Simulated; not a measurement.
# A low-energy model for TiNCl (Pmmn): bands, U and J

How strongly is the local Coulomb interaction screened in TiNCl (Pmmn)?

Calculated with an electronic-structure code; non-magnetic LDA, then constrained RPA, plane waves, PAW.

**1. Set-up**

It takes space group Pmmn (No. 59, orthorhombic). Conventional cell: a = 3.258 Å, b = 3.937 Å, c = 7.803 Å, α = 90.00°, β = 90.00°, γ = 90.00°. Ti has 4 N at 2.01 Å and 2 Cl at 2.42 Å nearest. Nearest to N lie 4 Ti at 2.01 Å. Cl has 2 Ti at 2.42 Å nearest. Farther neighbours and most contacts between anions are not listed.

The cell and positions come from the Crystallography Open Database and are kept as given unless a step says otherwise. The default PAW set here is soft_2. Its files were made with PBE.

**2. LDA bands and orbital weights**

This step: DFT, LDA, plane waves, PAW.

Input file input.yaml:

```yaml
crystal:
  lattice:
    - [0.0, 2.30375389, 2.30375389]
    - [-3.937, 0.0, 0.0]
    - [0.0, -5.51755421, 5.51755421]
  atoms:
    - { symbol: Ti, position: [0.0, 0.5, 0.1] }
    - { symbol: Ti, position: [0.5, 0.0, 0.9] }
    - { symbol: "N", position: [0.5, 0.5, 0.95] }
    - { symbol: "N", position: [0.0, 0.0, 0.05] }
    - { symbol: Cl, position: [0.5, 0.5, 0.33] }
    - { symbol: Cl, position: [0.0, 0.0, 0.67] }
kpoints:
  mp_grid: { grid: [12, 8, 4] }
  band_path:
    path:
      - [[0.0, 0.0, 0.0], [0.5, 0.0, 0.0], [0.5, 0.5, 0.0], [0.0, 0.5, 0.0], [0.0, 0.0, 0.0], [0.0, 0.0, 0.5], [0.5, 0.0, 0.5], [0.5, 0.5, 0.5], [0.0, 0.5, 0.5], [0.0, 0.0, 0.5]]
      - [[0.5, 0.0, 0.0], [0.5, 0.0, 0.5]]
      - [[0.0, 0.5, 0.0], [0.0, 0.5, 0.5]]
      - [[0.5, 0.5, 0.0], [0.5, 0.5, 0.5]]
    npoints: 10
hamiltonian:
  xc: lda
scf:
  occupations: { method: gaussian, width: 0.08 }
  n_extra_bands: 24
  max_iter: 150
output:
  eigenvalues: true
  forces: true
  stress: true
  fatbands: true
  write_density: true
  write_potential: true
  elf: true
  volumetric_format: npy
```

On the command line:

```bash
$ dft run input.yaml --threads 4 --pin off --max-ram 9216MiB --backend cpu --events-out ev --progress --plain --runs-dir out
```

Numbers of over 12 decimals in the logs are rounded to 6 here.

Output:

```text
scf.n_extra_bands = 24 over 24 filled bands (N_el = 48.0): the run solves 48 bands
Engine: dft, aarch64-unknown-linux-gnu
Pseudopotentials: kind: paw
Pseudopotential: Ti, paw, valence charge 12, recommended cutoff 420 eV (normal), Ti.paw
Pseudopotential: N, paw, valence charge 5, recommended cutoff 420 eV (normal), N.paw
Pseudopotential: Cl, paw, valence charge 7, recommended cutoff 420 eV (normal), Cl.paw
Functional definition: SPW92
  exchange = slater_x
  correlation = pw_c
Crystal: 6 atoms, lattice volume = 100.087 Å³
Basis set: ecut = 420 eV, 1977 PW (Γ)
Bands: 48, of which v1, the nominal top of the filled ones, is band 24 counted from 1 (23 counted from 0)
Symmetry: 8 space group operations
Space group: Pmmn (ITA 59), of the structure as read, at distance tolerance 4.6e-5 Å
k-points: 105 of 384
Non-local potential: Ti, projectors of the file, l = 0: 3, l = 1: 2, l = 2: 3, l = 3: 1
Non-local potential: N, projectors of the file, l = 0: 2, l = 1: 2, l = 2: 1
Non-local potential: Cl, projectors of the file, l = 0: 2, l = 1: 2, l = 2: 2
PAW form: soft (Blöchl's): semilocal exchange-correlation on the pseudo side does not see the compensation charge
PAW frozen core: Ti, regenerated for the run's functional, and the local potential with it (the file was generated under x = pbe(κ = 0.804, μ = 0.219515), c = pbe(β = 0.066725))
PAW frozen core: N, regenerated for the run's functional, and the local potential with it (the file was generated under x = pbe(κ = 0.804, μ = 0.219515), c = pbe(β = 0.066725))
PAW frozen core: Cl, regenerated for the run's functional, and the local potential with it (the file was generated under x = pbe(κ = 0.804, μ = 0.219515), c = pbe(β = 0.066725))
PAW one-centre angular grid: Ti, 590 points (default); XC on 64 Gauss nodes
PAW one-centre angular grid: N, 110 points (default); XC on 64 Gauss nodes
PAW one-centre angular grid: Cl, 110 points (default); XC on 64 Gauss nodes
Initial density: superposition of atomic densities (neutral atoms: chi_scale 0, normalization atom), corrected by the library's trained network
Initial wavefunctions: pseudopotential atomic-orbital guess
Functional: x = slater, c = lda
SCF iter   1: F=—  HF=-7746.360867 eV  |F-HF|=—  |Δ(HF+E_count)|=         —  Δρ=9.86e-3  dr2=1.26e-1  ethr=1.77e-3  ⟨swp⟩=5.7  Hψ=23049  notcnv=0  defer=688
preconditioner: auto → Resta (q_TF=auto, 2.414 Å⁻¹)  ε∞=3.3  [insulator: Δε(μ)=0.439 eV  Ē_g=13.888 eV  σ=0.080 eV  W_gap=1.00  n_scr=20 (ndim 8)  ℏωp=21.0 eV  f_vac=0.109  D(μ)=0.00/eV (n_scr^D=0)  ε∞_Penn≈3.3]
SCF iter   2: F=—  HF=-7746.343525 eV  |F-HF|=—  |Δ(HF+E_count)|=   1.73e-2  Δρ=7.41e-3  dr2=5.01e-2  ethr=2.62e-4  ⟨swp⟩=2.0  Hψ=6567  notcnv=0  defer=1744
SCF iter   3: F=—  HF=-7746.335564 eV  |F-HF|=—  |Δ(HF+E_count)|=   7.96e-3  Δρ=3.07e-3  dr2=8.15e-3  ethr=1.04e-4  ⟨swp⟩=2.0  Hψ=5201  notcnv=0  defer=1744
SCF iter   4: F=—  HF=-7746.334137 eV  |F-HF|=—  |Δ(HF+E_count)|=   1.43e-3  Δρ=1.04e-3  dr2=1.02e-3  ethr=1.70e-5  ⟨swp⟩=2.3  Hψ=4533  notcnv=0  defer=1744
SCF iter   5: F=—  HF=-7746.333973 eV  |F-HF|=—  |Δ(HF+E_count)|=   1.63e-4  Δρ=2.71e-4  dr2=7.62e-5  ethr=2.12e-6  ⟨swp⟩=2.2  Hψ=4106  notcnv=0  defer=1744
SCF iter   6: F=—  HF=-7746.333977 eV  |F-HF|=—  |Δ(HF+E_count)|=   3.77e-6  Δρ=5.93e-5  dr2=4.83e-6  ethr=1.59e-7  ⟨swp⟩=2.2  Hψ=4825  notcnv=0  defer=1744
SCF iter   7: F=—  HF=-7746.333979 eV  |F-HF|=—  |Δ(HF+E_count)|=   2.17e-6  Δρ=2.08e-5  dr2=4.65e-7  ethr=1.01e-8  ⟨swp⟩=2.0  Hψ=4855  notcnv=0  defer=1744
SCF iter   8: F=-7746.333979 eV  HF=-7746.333979 eV  |F-HF|=5.10e-9  |Δ(HF+E_count)|=   2.69e-8  Δρ=3.17e-6  dr2=1.15e-8  ethr=2.08e-10  ⟨swp⟩=15.9  Hψ=37000  notcnv=0
SCF 1 converged in 8 iterations: F = -7746.333979 eV  dr2 = 1.15e-8
  greatest PAW one-centre occupation: 0.999 electrons in one spin orbital (limit 2), on the Ti atom at site 1 (counted from 0), in its partial waves of l = 0
NSCF: frozen V_eff on 124 k-points
SCF converged after 8 iterations
Free energy (F): -7746.333979 eV
Harris-Foulkes:  -7746.333979 eV  (|F-HF|=5.10e-9)
Internal energy: -7746.333979 eV  (E = F + TS)
E sigma→0 (E₀):  -7746.333979 eV
Entropy (-TS):   -0.000000 eV (-0.000 meV/atom)
Fermi energy:    6.620172 eV
--- Per-component energies (eV) ---
  E_band       = -509.234773
  E_kinetic    = 1126.177036
  E_local      = -4984.813168  (includes V_loc(G=0)·N_el)
  E_nonlocal   = 170.886714
  E_hartree    = 2095.723438
  E_xc         = -525.172170
  E_vxc        = -639.579337  (∫ρ·V_xc dr)
  E_paw        = -3480.272343  (= ΣΔE_a)
  E_vpaw       = -373.355899  (= ΣTr[D̂ρ^β])
  E_aug_tail   = 0.000663  (compensation charges beyond the density's cutoff)
  E_ewald      = -2150.057121
  E_core_change = 1.192972  (= ΣΔE_core)
  E_smearing   = -0.000000  (= −TS)
  E_closure    = -0.000000  (closes the sum)
  Σ components = -7746.333979   (vs F -7746.333979, Δ=0.00e0)
--- Forces (eV/Å), atoms counted from 1 ---
  atom   1  Ti     0.00000000     0.57124999    -0.57124999
  atom   2  Ti     0.00000000    -0.57124999     0.57124999
  atom   3  N      0.00000000    -0.23176508     0.23176508
  atom   4  N      0.00000000     0.23176508    -0.23176508
  atom   5  Cl     0.00000000     0.01908053    -0.01908053
  atom   6  Cl     0.00000000    -0.01908053     0.01908053
  max |Σ_I F_I| component: 1.11e-16 eV/Å
--- Stress (GPa, compression-positive) ---
       -5.987933      -0.000000      -0.000000
       -0.000000      -4.702487      -1.330583
       -0.000000      -1.330583      -4.702487
  P = ⅓ Tr σ = -5.1310 GPa (-51.310 kbar)
--- Band table (eV; the first three rows and the last of 105) ---
  k-point 0: bands = [... 20 lower, 4.3541, 4.6191, 5.5117, 6.3537, 6.8868, 7.9852, 8.4722, 8.4766, ... 20 higher]
  k-point 1: bands = [... 20 lower, 4.4122, 4.4308, 5.4553, 6.3534, 6.8869, 7.9795, 8.4180, 8.4679, ... 20 higher]
  k-point 2: bands = [... 20 lower, 4.1067, 4.5122, 5.3915, 6.3534, 6.8870, 7.9738, 8.3692, 8.4631, ... 20 higher]
  k-point 104: bands = [... 20 lower, 3.9074, 3.9074, 4.2820, 4.2820, 8.3097, 8.3097, 8.4287, 8.4287, ... 20 higher]
```

The job ended after 12 s (4 threads of Arm Neoverse V2, shared host; peak memory 0.72 GiB).

This step gave:

```
pressure             : -5.131 GPa
filled bands         : 24
gap                  : 0.5332 eV
valence top at       : Γ
conduction bottom at : Γ
least direct gap     : 0.5332 eV
```

The gap is direct, at Γ. The pressure of -5 GPa says that this functional would shrink the cell; it is kept.

The electronic bands at the labelled points (eV, zero at the Fermi level):

```csv
point,band 21,band 22,band 23,band 24,band 25,band 26,band 27,band 28
Γ,-2.27,-2.00,-1.11,-0.27,0.27,1.37,1.85,1.86
halfway,-2.62,-1.93,-1.70,-1.64,1.45,1.74,1.77,1.94
X,-2.05,-2.05,-1.51,-1.51,1.68,1.68,1.75,1.75
halfway,-2.39,-2.39,-1.52,-1.52,1.31,1.31,1.71,1.71
S,-2.65,-2.65,-2.51,-2.51,1.66,1.66,1.85,1.85
halfway,-2.51,-2.51,-2.25,-2.25,1.29,1.29,1.84,1.84
Y,-2.45,-2.45,-2.06,-2.06,1.10,1.10,1.97,1.97
halfway,-2.22,-2.11,-1.82,-1.69,1.22,1.39,1.39,1.90
Γ,-2.27,-2.00,-1.11,-0.27,0.27,1.37,1.85,1.86
halfway,-2.21,-2.19,-1.16,-0.27,0.27,1.36,1.80,1.85
Z,-2.51,-2.11,-1.23,-0.27,0.27,1.35,1.75,1.84
halfway,-2.35,-1.94,-1.74,-1.67,1.41,1.73,1.84,1.89
U,-2.05,-2.05,-1.54,-1.54,1.63,1.63,1.74,1.74
halfway,-2.37,-2.37,-1.48,-1.48,1.30,1.30,1.70,1.70
R,-2.71,-2.71,-2.34,-2.34,1.69,1.69,1.81,1.81
halfway,-2.87,-2.87,-2.01,-2.01,1.25,1.25,2.01,2.01
T,-2.05,-2.05,-1.79,-1.79,1.09,1.09,1.96,1.96
halfway,-2.10,-2.00,-1.78,-1.64,1.20,1.36,1.46,1.80
Z,-2.51,-2.11,-1.23,-0.27,0.27,1.35,1.75,1.84
jump to X,-2.05,-2.05,-1.51,-1.51,1.68,1.68,1.75,1.75
halfway,-2.05,-2.05,-1.52,-1.52,1.65,1.65,1.75,1.75
U,-2.05,-2.05,-1.54,-1.54,1.63,1.63,1.74,1.74
jump to Y,-2.45,-2.45,-2.06,-2.06,1.10,1.10,1.97,1.97
halfway,-2.05,-2.05,-2.05,-2.05,1.09,1.09,1.97,1.97
T,-2.05,-2.05,-1.79,-1.79,1.09,1.09,1.96,1.96
jump to S,-2.65,-2.65,-2.51,-2.51,1.66,1.66,1.85,1.85
```

Of the projections kept (Ti 3d, N 2p, Cl 3p), the largest for each band there; the rest of the weight can lie on other orbitals:

```csv
point,band 21,band 22,band 23,band 24,band 25,band 26,band 27,band 28
Γ,Cl 3p 0.81,Cl 3p 0.65,Cl 3p 0.52,N 2p 0.91,Ti 3d 0.99,Ti 3d 0.92,Ti 3d 0.81,Ti 3d 0.54
X,Cl 3p 0.86,Cl 3p 0.86,N 2p 0.84,N 2p 0.84,Ti 3d 0.94,Ti 3d 0.94,Ti 3d 0.85,Ti 3d 0.85
S,N 2p 0.60,N 2p 0.60,Cl 3p 0.71,Cl 3p 0.71,Ti 3d 0.92,Ti 3d 0.92,Ti 3d 0.81,Ti 3d 0.81
Y,Cl 3p 0.50,Cl 3p 0.50,Cl 3p 0.76,Cl 3p 0.76,Ti 3d 0.89,Ti 3d 0.89,Ti 3d 0.91,Ti 3d 0.91
Γ,Cl 3p 0.81,Cl 3p 0.65,Cl 3p 0.52,N 2p 0.91,Ti 3d 0.99,Ti 3d 0.92,Ti 3d 0.81,Ti 3d 0.54
Z,Cl 3p 0.57,Cl 3p 0.81,Cl 3p 0.49,N 2p 0.91,Ti 3d 0.99,Ti 3d 0.92,Ti 3d 0.83,Ti 3d 0.56
```

Valence density in the ac plane at fractional y = 0.000, with atoms of Ti and N and Cl within 0.2 Å of it. It is the smooth field of the valence electrons, not physical close to the nuclei.

Ten steps, logarithmic in the rise over the least value, from '_' (0.0 e/Å³) to '@' (9.7 e/Å³), each cell a mean:
```
++++++====++**%%%%%%%%**++====++++
--------==**%%@@@@@@@@%%**==------
::::::--==**%%@@@@@@@@%%**==--::::
::::::::--++##%%%%%%%%##++--::::::
======------==++++++++==------====
++++++++==----::::::::----==++++++
++******++==--::....::--==++******
__==****++==--::....::--==++****==
++++****++--::........::--++****++
****++==--::....____....::--==++**
====----::....________....::----==
::::......________________......::
__________________________________
__________________________________
__________________________________
__________________________________
__________________________________
__________________________________
........____________________......
----::::....____________....::::--
++++==----::....____....::----==++
####**++==--::........::--==++**##
######**==--::::::::::::--==**####
####**++====================++**##
```
Columns run along a (3.3 Å), rows up along c (7.8 Å). Atoms in or near the plane, at fractional coordinates: Ti at (0.50, 0.90), N at (0.00, 0.05), Cl at (0.00, 0.67).

Electrostatic potential energy in the ac plane at fractional y = 0.000, with atoms of Ti and N and Cl within 0.2 Å of it. With pseudopotentials it is smooth inside the atoms' cores, unlike the true potential.

Values in eV, 24 rows by 14 columns, each cell a mean:
```
-10  -6   0  -2 -13 -24 -29 -30 -28 -22 -11  -1  -1  -7
  6   5   2  -7 -21 -30 -33 -34 -33 -29 -19  -5   3   6
  8   7   3  -8 -23 -31 -34 -35 -34 -30 -20  -6   3   7
  7   7   4  -2 -15 -25 -30 -31 -29 -23 -12  -1   5   7
  2   3   3   2  -3 -11 -16 -18 -16  -9  -1   3   3   2
-21 -16  -7   1   3   3   1   0   1   3   3   0  -8 -17
-44 -41 -30 -11   3   7   8   8   8   6   1 -14 -33 -42
-46 -45 -38 -18   1   8  10  10  10   7  -2 -22 -40 -45
-45 -43 -34 -14   3   9  11  11  11   8   1 -17 -36 -44
-27 -22 -11   1   8  11  12  12  12  10   7   0 -13 -24
  0   2   6   9  11  12  12  12  12  12  10   8   5   2
 10  10  11  12  12  12  13  13  13  12  12  11  11  10
 12  12  12  13  13  13  13  13  13  13  13  12  12  12
 13  13  13  13  13  13  13  13  13  13  13  13  13  13
 13  13  13  13  13  13  13  13  13  13  13  13  13  13
 13  13  13  13  13  13  13  13  13  13  13  13  13  13
 12  12  12  12  13  13  13  13  13  13  13  12  12  12
 12  12  12  12  12  12  12  12  12  12  12  12  12  12
 12  12  12  12  12  12  12  12  12  12  12  12  12  12
  9  10  11  11  12  12  12  12  12  12  12  11  10   9
 -8  -3   5   9  11  11  11  11  11  11  10   9   4  -5
-44 -37 -18   2   8   9   9   9   9   9   8  -1 -22 -39
-46 -45 -30  -4   5   5   3   3   4   5   4  -8 -34 -45
-45 -38 -20  -2   0  -6 -11 -13 -10  -4   1  -4 -24 -40
```
Columns run along a (3.3 Å; values clipped at the 3rd and 97th percentile), rows up along c (7.8 Å). Atoms in or near the plane, at fractional coordinates: Ti at (0.50, 0.90), N at (0.00, 0.05), Cl at (0.00, 0.67).

(Continued in part 2 of 2.)

[Paths, hosts, dates, memory and timing lines, banners, echoed tables and standing remarks are left out of the program output.]

[Logs are printed without paths, hosts, clocks, repeated set-up lines and the standing remarks that a program may print on its own settings, such as how far it seeks lower states.]

[Runs of the session that timed out or met a known fault of the program may be left out.]

[Hosts, paths, dates, database ids (printed as entryN), source tags and the programs' standing remarks are cut or masked in the printed files.]
